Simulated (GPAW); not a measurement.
# A GW chain in GPAW: CdO (honeycomb monolayer)

Aim: the G0W0 gap of CdO (honeycomb monolayer) on PBE, step by step.

Program: GPAW 26.7.0. Level of theory: PBE and many-body steps on it, plane waves. Results are calculated unless marked as measured.

This is a report of a sequence of runs, with most program output left out.

## 1. The starting structure

The cell holds 2 atoms: 1 Cd and 1 O. Its edges and angles: a = 3.166 Å, b = 3.166 Å, c = 11.400 Å, α = 90.0°, β = 90.0°, γ = 120.0°. Vacuum lies along c.

The start is a generated structure, not a measured one.

## 2. Relaxation

This step: GPAW 26.7.0; DFT, PBE, plane waves, PAW.

A relaxation at this level of theory: leftover forces would pass straight into the levels.

File run.py:

```python
import json
import numpy as np
from gpaw.mpi import world
from ase import Atoms
from ase.constraints import FixSymmetry
from ase.filters import FrechetCellFilter
from ase.optimize import BFGS
from gpaw import GPAW, PW, FermiDirac

atoms = Atoms(['Cd', 'O'],
    cell=[[3.1656662299, 0.0000000000, 0.0000000000],
      [-1.5828331150, 2.7415473750, 0.0000000000],
      [0.0000000000, 0.0000000000, 11.4000000000]],
    scaled_positions=[[0.3333333333, 0.6666666667, 0.4824561404],
      [0.6666666667, 0.3333333333, 0.5175438596]],
    pbc=(True, True, False))
atoms.set_constraint(FixSymmetry(atoms))
atoms.calc = GPAW(mode=PW(700),
    xc='PBE',
    kpts={'size': (9, 9, 1), 'gamma': True},
    occupations=FermiDirac(0.02),
    convergence={'density': 1e-5},
    txt='relax.txt')
steps = []
opt = BFGS(FrechetCellFilter(atoms, mask=[1, 1, 0, 0, 0, 1]), logfile='bfgs.log')
opt.attach(lambda: steps.append([atoms.get_potential_energy(), atoms.cell[:], atoms.positions.copy(), atoms.get_forces()]))
converged = opt.run(fmax=0.03, steps=50)
res = {'converged': bool(converged), 'steps': steps, 'cell': atoms.cell[:], 'frac': atoms.get_scaled_positions()}

if world.rank == 0:
    with open('result.json', 'w') as f:
        json.dump(res, f, default=lambda x: x.tolist())
```

On the command line:

```
> mpirun -n 8 gpaw python run.py
```

Wall time 62 s (8 MPI ranks of Arm Neoverse N1, shared host); peak memory 1.8 GiB.

Relaxation path:

| step | energy less that of the first step (eV) | largest force (eV/Å) |
| --- | --- | --- |
| 1 | 0.0000 | 2.0918 |
| 2 | -1.4132 | 0.3259 |
| 3 | -1.8018 | 0.4749 |
| 4 | -1.8805 | 0.7016 |
| 5 | -1.9106 | 0.7290 |
| 6 | -1.9460 | 0.6507 |
| 7 | -1.9877 | 0.4536 |
| 8 | -2.0289 | 0.2159 |
| 9 | -2.0522 | 0.0432 |
| 10 | -2.0530 | 0.0061 |

The atoms that moved most (Å):

| atom | dx | dy | dz | length |
| --- | --- | --- | --- | --- |
| Cd1 | 0.000 | 0.000 | 0.198 | 0.198 |
| O2 | 0.000 | 0.000 | -0.198 | 0.198 |

Final coordinates:

```xyz
2
Lattice="3.6565 0.0000 0.0000 -1.8283 3.1667 0.0000 0.0000 0.0000 11.4000" Properties=species:S:1:pos:R:3
Cd    0.0000    2.1111    5.6974
O     1.8283    1.0556    5.7015
```

## 3. Ground state

The ground-state density comes first.

File run.py:

```python
import json
import numpy as np
from gpaw.mpi import world
from ase import Atoms
from gpaw import GPAW, PW, FermiDirac

atoms = Atoms(['Cd', 'O'],
    cell=[[3.6565405561, 0.0000000000, 0.0000000000],
      [-1.8282702781, 3.1666570116, 0.0000000000],
      [0.0000000000, 0.0000000000, 11.4000000000]],
    scaled_positions=[[0.3333333333, 0.6666666667, 0.4997732369],
      [0.6666666667, 0.3333333333, 0.5001312156]],
    pbc=(True, True, False))
calc = GPAW(mode=PW(600),
    xc='PBE',
    kpts={'size': (9, 9, 1), 'gamma': True},
    occupations=FermiDirac(0.001),
    nbands=-7,
    convergence={'density': 1e-6, 'bands': -3},
    maxiter=100,
    txt='gs.txt')
atoms.calc = calc
res = {'energy': atoms.get_potential_energy()}
kpts = calc.get_ibz_k_points()
res['kpts'] = kpts
res['eigenvalues'] = [calc.get_eigenvalues(kpt=k) for k in range(len(kpts))]
res['n_electrons'] = calc.get_number_of_electrons()
calc.write('gs.gpw')

if world.rank == 0:
    with open('result.json', 'w') as f:
        json.dump(res, f, default=lambda x: x.tolist())
```

On the command line:

```
> mpirun -n 8 gpaw python run.py
```

It took 8.6 s on 8 MPI ranks; peak memory 1.3 GiB.

Numbers from this step:

```yaml
total_energy: -7.558 eV
gap: 0.7776 eV
k_of_the_valence_top: 0, 0, 0
k_of_the_conduction_bottom: 0, 0, 0
least_direct_gap: 0.7776 eV
```

The gap is direct, at Γ.

## 4. Empty states on the mesh, 9×9×1 mesh, 224 bands

The sums over transitions need many empty states on a uniform mesh; this step solves for them.

File run.py:

```python
import json
import numpy as np
from gpaw.mpi import world
from gpaw import GPAW

calc = GPAW('gs.gpw').fixed_density(kpts={'size': (9, 9, 1), 'gamma': True},
    nbands=261,
    convergence={'bands': 224},
    txt='nscf.txt')
calc.write('full.gpw', mode='all')
res = {}
kpts = calc.get_ibz_k_points()
res['kpts'] = kpts
res['eigenvalues'] = [calc.get_eigenvalues(kpt=k) for k in range(len(kpts))]
res['n_electrons'] = calc.get_number_of_electrons()

if world.rank == 0:
    with open('result.json', 'w') as f:
        json.dump(res, f, default=lambda x: x.tolist())
```

On the command line:

```
> mpirun -n 8 gpaw python run.py
```

It took 2.2 min on 8 MPI ranks; peak memory 1.8 GiB.

Numbers from this step:

```yaml
gap: 0.7776 eV
k_of_the_valence_top: 0, 0, 0
k_of_the_conduction_bottom: 0, 0, 0
least_direct_gap: 0.7776 eV
k_points_computed: 12
lowest_point_of_the_top_converged_band_above_the_valence_top: 77.9020 eV
```

On this mesh the gap is 0.778 eV.

## 5. Screening and self-energy, 9×9×1 mesh, 99 bands, screening to 48 eV

G0W0 replaces the xc potential by the self-energy, built once from these orbitals. Only a window of levels is corrected, while the sums run over the empty bands that the input names.

This step: G0W0 on PBE, plane waves, PAW.

File run.py:

```python
import json
import numpy as np
from gpaw.mpi import world
from gpaw.response.g0w0 import G0W0

gw = G0W0('full.gpw',
    filename='gw',
    kpts=[0],
    bands=(7, 11),
    ecut=48,
    nbands=99,
    truncation='2D',
    integrate_gamma='sphere',
    q0_correction=True,
    frequencies={'type': 'nonlinear', 'domega0': 0.15, 'omega2': 15.0},
    eta=0.1,
    nblocksmax=True)
gw.calculate()
res = {mode: {k: v for k, v in r.items() if k != 'sigma_eskwn'}
       for mode, r in gw.all_results.items()}

if world.rank == 0:
    with open('result.json', 'w') as f:
        json.dump(res, f, default=lambda x: x.tolist())
```

On the command line:

```
> mpirun -n 8 gpaw python run.py
```

Wall time 2.3 min (8 MPI ranks); peak memory 3.3 GiB.

Numbers from this step:

| Item | Value |
| --- | --- |
| G0W0 gap on the points computed | 2.107 eV |
| least direct G0W0 gap on the computed points | 2.107 eV |
| Z at the valence top | 0.6538 |
| Z at the conduction bottom | 0.7055 |
| starting gap on the mesh | 0.7776 eV |
| k of the valence top | 0, 0, 0 |
| k of the conduction bottom | 0, 0, 0 |

The gap on the mesh goes from 0.78 eV to 2.11 eV, a correction of +1.33 eV.

Limits: finite bands, cutoff and mesh; d shell near the gap, gap tends to lie low; no spin-orbit coupling. v1 is the top filled band, c1 the lowest empty one. Levels before and after the correction, in eV, zero at the valence-band top of each column:

|  | conduction bottom | valence top |
| --- | --- | --- |
| Kohn-Sham | 0.78 | 0.00 |
| G0W0 | 2.11 | 0.00 |

|  | level | energy (eV) |
| --- | --- | --- |
| Kohn-Sham | Γ v2-v1 | 0.000 |
| Kohn-Sham | Γ c1 | 0.778 |
| Kohn-Sham | Γ c2 | 4.136 |
| G0W0 | Γ v2-v1 | 0.000 |
| G0W0 | Γ c1 | 2.107 |
| G0W0 | Γ c2 | 5.321 |

## 6. Where the time went

Times are wall times on 8 MPI ranks of Arm Neoverse N1, shared host, good to a factor of about two.

| step | time | share | memory (GiB) |
| --- | --- | --- | --- |
| relaxation | 62 s | 18 % | 1.8 |
| ground state | 8.6 s | 3 % | 1.3 |
| empty states on the mesh | 2.2 min | 38 % | 1.8 |
| screening and self-energy | 2.3 min | 41 % | 3.3 |

## 7. Summary of results

```yaml
pbe_gap: 0.78 eV, direct
g0w0_gap_on_the_mesh: 2.11 eV
gw_settings: 9×9×1 mesh, 99 bands, screening to 48 eV, full frequency, Hilbert transform
known_limits: not at the basis limit; d shell near the gap, gap tends to lie low; no spin-orbit coupling
```

In words: G0W0 moves the gap on the mesh from 0.78 eV to 2.11 eV (+1.33 eV), with Z of 0.65 and 0.71 at the edges. Only 1 of the mesh's irreducible points was corrected, so a valley elsewhere could overtake. Bands and cutoff are finite, so the gap is not at the basis limit. The miss can reach some tenths of an eV and take either sign; the mesh is an error of its own. These stock PAW sets were not made for GW. In the G0W0 run levels were corrected at 1 k point alone, so a gap called «on the mesh» is the least over those, and an edge elsewhere would be missed. A d shell, filled or nearly so, lies near the gap. One-shot GW converges very slowly in bands there, not always from below, and on a semilocal start the gap tends to come out low; starts rich in exact exchange can overshoot instead. The many-body steps are scalar-relativistic: spin-orbit coupling is not in them.

[Paths, hosts, dates, memory and timing lines, banners, echoed tables and standing remarks are left out of the program output.]

[Logs are printed without paths, hosts, clocks, repeated set-up lines and the standing remarks that a program may print on its own settings, such as how far it seeks lower states.]

[Runs of the session that timed out or met a known fault of the program may be left out.]

[Hosts, paths, dates, database ids (printed as entryN), source tags and the programs' standing remarks are cut or masked in the printed files.]
